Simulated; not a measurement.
## What other settings do to the phonons of CaO (model cell, started as wurtzite)

Aim: a phonon run on CaO (model cell, started as wurtzite) at the usual settings, then tests of other inputs against it.

Method: DFT PBEsol, scalar-relativistic, plane waves, PAW; PAW set soft_1.

This is a report of a sequence of runs, with most program output left out.

The structure was built from a prototype and need not be the compound's stable phase.

### 1. Starting point

The structure is hexagonal, space group P6_3/mmc (No. 194). The conventional cell has a = 3.956 Å, b = 3.956 Å, c = 4.743 Å, α = 90.00°, β = 90.00°, γ = 120.00°. Nearest to Ca lie 5 O at 2.28 to 2.37 Å. Nearest to O lie 5 Ca at 2.28 to 2.37 Å. Farther neighbours and most contacts between anions are not listed.

Coordinates:

```cif
data_structure
_symmetry_space_group_name_H-M 'P6_3/mmc'
_symmetry_Int_Tables_number 194
_cell_length_a 3.9557
_cell_length_b 3.9557
_cell_length_c 4.7429
_cell_angle_alpha 90.000
_cell_angle_beta 90.000
_cell_angle_gamma 120.000
_cell_volume 64.27
loop_
_atom_site_label
_atom_site_type_symbol
_atom_site_symmetry_multiplicity
_atom_site_Wyckoff_symbol
_atom_site_fract_x
_atom_site_fract_y
_atom_site_fract_z
_atom_site_occupancy
Ca1 Ca 2 d 0.33333 0.66667 0.75000 1
O1 O 2 c 0.33333 0.66667 0.25000 1
```

### 2. Zone-centre response

The cell comes from relaxations at this level that are not shown. The zone centre comes first: it holds the modes that light can see, as far as symmetry allows. The response to a homogeneous field gives the Born charges and the dielectric tensor, and its change with displacement the Raman tensors.

input.yaml reads:

```yaml
crystal:
  lattice:
    - [3.955717416, 3.0996e-06, 0.0]
    - [-1.9778613924, 3.4257502226, 0.0]
    - [0.0, 0.0, 4.7428937406]
  atoms:
    - { symbol: Ca, position: [0.3333333333, 0.6666666667, -0.0625] }
    - { symbol: Ca, position: [0.6666666667, 0.3333333333, 0.4375] }
    - { symbol: O, position: [0.3333333333, 0.6666666667, 0.4375] }
    - { symbol: O, position: [0.6666666667, 0.3333333333, 0.9375] }
kpoints:
  mp_grid: { grid: [9, 9, 6] }
hamiltonian:
  xc: pbesol
  pseudopotentials: { kind: paw, paw: { folder: soft_1 }, xc_functional: pbe }
scf:
  occupations: { method: fixed }
output:
  eigenvalues: true
phonons:
  method: dfpt
  dielectric: true
  rigid_motions: translations
  raman: true
```

Launch:

```
$ dft run input.yaml --threads 4 --pin off --max-ram 10240MiB --backend cpu --events-out ev --progress --plain --runs-dir out
```

The job ended after 4 min (4 threads of Arm Neoverse V1, shared host; peak memory 1.4 GiB; 15 min of CPU time).

This step gave:

| Quantity | Value |
| --- | --- |
| gap on the k-mesh | 3.137 eV |
| volume per atom | 16.07 Å³ |
| sum-rule residual before enforcement | 4.43e-4 eV/Å² |
| miss of the charge sum rule | 7.98e-4 e |
| estimated error of the dielectric tensor | 0.009060 |
| estimated error of the Born charges | 0.01096 e |
| point group | 6/mmm |
| highest optical mode at the zone centre (no LO-TO term) | 378.8 cm⁻¹ |
| lowest optical zone-centre mode | 201.0 cm⁻¹ |
| mean high-frequency dielectric constant | 3.401 |
| largest Born charge (third of the trace) | 2.158 e |
| mean static dielectric constant | 9.310 |
| top of the zone-centre spectrum with the field | 558 cm⁻¹ |

Without the LO-TO term. Patterns of degenerate modes are one choice out of their space. Modes at Γ, with each element's share of the kinetic energy:

| mode | frequency (cm⁻¹) | symmetry | Ca % | O % |
| --- | --- | --- | --- | --- |
| 1 | 0.0 | acoustic | 71 | 29 |
| 2 | 0.0 | acoustic | 71 | 29 |
| 3 | 0.0 | acoustic | 71 | 29 |
| 4 | 201.0 | E2g | 79 | 21 |
| 5 | 201.0 | E2g | 79 | 21 |
| 6 | 275.5 | A2u | 29 | 71 |
| 7 | 297.5 | B1g | 97 | 3 |
| 8 | 365.2 | B1g | 3 | 97 |
| 9 | 372.4 | E2g | 21 | 79 |
| 10 | 372.4 | E2g | 21 | 79 |
| 11 | 378.8 | E1u | 29 | 71 |
| 12 | 378.8 | E1u | 29 | 71 |

Displacements in mode 5 (201.0 cm⁻¹), the largest set to 1:
```
Ca1  0.00  1.00  0.00
Ca2  0.00 -1.00  0.00
O3   0.00 -0.81  0.00
O4   0.00  0.81  0.00
```

Displacements in mode 9 (372.4 cm⁻¹), the largest set to 1:
```
Ca1 -0.14  0.33  0.00
Ca2  0.14 -0.33  0.00
O3  -0.42  1.00  0.00
O4   0.42 -1.00  0.00
```

Before it was imposed, the acoustic sum rule was missed by 4.4e-4 eV/Å² and the charge sum rule by 8.0e-4 e. Small misses are needed for a sound result but don't prove that mesh and cutoff are converged. The lowest optical mode is real, 201 cm⁻¹.

### 3. The dispersion

Stability and thermal properties need the whole zone. Linear response on a 3×3×2 q mesh gives force constants as far as a supercell of that size would, and the tensors from the zone-centre run are typed in so that the long-range dipole term is interpolated apart.

input.yaml, the sections that differ from step 2:

```yaml
phonons:
  method: dfpt
  qmesh: [3, 3, 2]
  temperatures: { t_max: 1000, t_step: 50 }
  qpath:
    path:
      - [[0.0, 0.0, 0.0], [0.5, 0.0, 0.0], [0.33333333, 0.33333333, 0.0], [0.0, 0.0, 0.0], [0.0, 0.0, 0.5], [0.5, 0.0, 0.5], [0.33333333, 0.33333333, 0.5], [0.0, 0.0, 0.5]]
      - [[0.5, 0.0, 0.5], [0.5, 0.0, 0.0]]
      - [[0.33333333, 0.33333333, 0.5], [0.33333333, 0.33333333, 0.0]]
    npoints: 10
  non_analytic_term:
    high_frequency_dielectric_tensor: [[3.372, 0.0, 0.0], [0.0, 3.372, 0.0], [0.0, 0.0, 3.4595]]
    born_effective_charges:
      - { species: Ca, tensor: [[2.056, 0.0, 0.0], [0.0, 2.056, 0.0], [0.0, 0.0, 2.3609]] }
      - { species: Ca, tensor: [[2.056, 0.0, 0.0], [0.0, 2.056, 0.0], [0.0, 0.0, 2.3609]] }
      - { species: O, tensor: [[-2.056, 0.0, 0.0], [0.0, -2.056, 0.0], [0.0, 0.0, -2.3609]] }
      - { species: O, tensor: [[-2.056, 0.0, 0.0], [0.0, -2.056, 0.0], [0.0, 0.0, -2.3609]] }
    source: "zone-centre run at this cell"
# crystal, kpoints, hamiltonian, scf, output: as in step 2
```

Wall time 3.5 min (4 threads); peak memory 1.3 GiB.

This step gave:

```yaml
sum_rule_residual_before_enforcement: 4.45e-4 eV/Å²
lowest_frequency_on_the_path: 0 cm⁻¹
highest_frequency_on_the_path_or_at_a_solved_wavevector: 558 cm⁻¹
mean_frequency: 296.1 cm⁻¹
debye_temperature_second_moment: 585 K
logarithmic_mean_frequency: 272 cm⁻¹
lowest_mode_on_the_q_mesh_acoustic_modes_at_gamma_apart: 60.22 cm⁻¹
zero_point_energy_per_atom: 55.06 meV
heat_capacity_at_300_k: 20.86 J/(mol atoms K)
vibrational_entropy_at_300_k: 20.51 J/(mol atoms K)
```

Frequencies (cm⁻¹) solved at each irreducible wavevector; negative means imaginary. Frequencies by wavevector, by row:

```
q in reciprocal lattice units  star  mode 1  mode 2  mode 3  mode 4  mode 10  mode 11  mode 12
                        0 0 0     1       0       0       0     201    372.4    378.8    378.8
                     0 0 -0.5     1   143.7   143.7   143.7   143.7    377.3    469.4    469.4
                   0 0.3333 0     6    60.2   141.2   198.5     236    366.4    396.2    503.7
                0 0.3333 -0.5     6   176.1   176.1     180     180    360.1    477.6    477.6
              0.3333 0.3333 0     2   142.8   216.2   216.2   258.4    382.7    426.6    426.6
           0.3333 0.3333 -0.5     2   174.5   174.5   248.3   248.3    355.4    453.3    453.3
```

Symmetry leaves 6 wavevectors to solve. The lowest mode among them, the acoustic zeros apart, lies at q = (0, 0.333, 0) and is real, 60.2 cm⁻¹.

### 4. Test: looser force threshold

The change under test: looser force threshold. Small displacements give small forces, which a loose threshold can swamp. Against the base run the input also has finite displacements, to which this key belongs, in place of linear response, in the unit cell, no typed dielectric and Born tensors and a cap on SCF iterations.

input.yaml, the sections that differ from step 3:

```yaml
scf:
  occupations: { method: fixed }
  max_iter: 60
phonons:
  method: fd
  supercell: [1, 1, 1]
  dr2_threshold: 0.0001
  amplitude: 0.002
# crystal, kpoints, hamiltonian, output: as in step 3
```

Wall time 11 s (4 threads); peak memory 0.54 GiB.

The run finished. A setting was moved off its sound value on purpose, so it serves as a test and not as the result.

The fault put into the input: a force threshold too loose for the displacement.

### 5. Test: first element's mass doubled

The change under test: first element's mass doubled. Force constants stay, and frequencies scale with the masses. Against the base run the input also has a 2×2×2 q mesh, no typed dielectric and Born tensors and a 10×10×6 k mesh.

input.yaml, the sections that differ from step 4:

```yaml
kpoints:
  mp_grid: { grid: [10, 10, 6] }
scf:
  occupations: { method: fixed }
phonons:
  method: dfpt
  qmesh: [2, 2, 2]
  temperatures: { t_max: 1000, t_step: 50 }
  qpath:
    path:
      - [[0.0, 0.0, 0.0], [0.5, 0.0, 0.0], [0.33333333, 0.33333333, 0.0], [0.0, 0.0, 0.0], [0.0, 0.0, 0.5], [0.5, 0.0, 0.5], [0.33333333, 0.33333333, 0.5], [0.0, 0.0, 0.5]]
      - [[0.5, 0.0, 0.5], [0.5, 0.0, 0.0]]
      - [[0.33333333, 0.33333333, 0.5], [0.33333333, 0.33333333, 0.0]]
    npoints: 10
  masses: [{ species: Ca, mass: 80.156 }]
# crystal, hamiltonian, output: as in step 4
```

The job ended after 2.5 min (4 threads; peak memory 1.1 GiB).

This step gave:

```
sum-rule residual before enforcement                    : 4.40e-4 eV/Å²
miss of the charge sum rule                             : 3.18e-5 e
highest frequency on the path or at a solved wavevector : 516.7 cm⁻¹
mean frequency                                          : 260.9 cm⁻¹
Debye temperature (second moment)                       : 533 K
logarithmic mean frequency                              : 229.4 cm⁻¹
highest optical mode at the zone centre (no LO-TO term) : 363.9 cm⁻¹
lowest optical zone-centre mode                         : 148.9 cm⁻¹
top of the zone-centre spectrum with the field          : 516.7 cm⁻¹
lowest mode on the q mesh (acoustic modes at Γ apart)   : 53.84 cm⁻¹
zero-point energy per atom                              : 48.53 meV
heat capacity at 300 K                                  : 21.53 J/(mol atoms K)
vibrational entropy at 300 K                            : 24.39 J/(mol atoms K)
```

Frequencies (cm⁻¹) solved at each irreducible wavevector; negative means imaginary. Frequencies by wavevector, by row:

```
q in reciprocal lattice units  star  mode 1  mode 2  mode 3  mode 4  mode 10  mode 11  mode 12
                        0 0 0     1       0       0       0   148.9    355.6    355.6    363.9
                     0 0 -0.5     1     108     108     108     108    354.9    448.1    448.1
                     0 -0.5 0     3    53.8   131.1   177.1   181.8    352.5    421.7    443.2
                  0 -0.5 -0.5     3   132.6   132.6   139.4   139.4    335.8    459.6    459.6
```

With first element's mass doubled the lowest optical mode at Γ goes from 201.0 to 148.9 cm⁻¹ and the highest from 378.8 to 363.9 cm⁻¹.

### 6. Results

- highest optical mode at the zone centre (no LO-TO term), base: 379 cm⁻¹
- lowest optical zone-centre mode, base: 201 cm⁻¹
- highest optical mode at the zone centre (no LO-TO term), first element's mass doubled: 364 cm⁻¹
- lowest optical zone-centre mode, first element's mass doubled: 149 cm⁻¹

In words: With finite displacements and looser force threshold in place of linear response, the modes at Γ move by up to 3.5 cm⁻¹, and the result is not to be trusted. With first element's mass doubled the lowest optical mode at Γ goes from 201.0 to 148.9 cm⁻¹ and the highest from 378.8 to 363.9 cm⁻¹. The relaxed cell left the space group of the starting entry, even within 0.1 Å, so it may not be the phase that the entry, or a measurement on it, describes. The program warns that the interpolation holds no quadrupole term, so branches close to Γ can be off in this crystal. The PAW files were made for PBE and serve the other functionals too. The starting cell was built on a prototype and not taken from a measurement, so the phase need not exist. These are harmonic frequencies at zero temperature: anharmonic shifts, linewidths and thermal expansion are left out.

[Logs are printed without paths, hosts, clocks, repeated set-up lines and the standing remarks that a program may print on its own settings, such as how far it seeks lower states.]

[Hosts, paths, dates, database ids (printed as entryN), source tags and the programs' standing remarks are cut or masked in the printed files.]
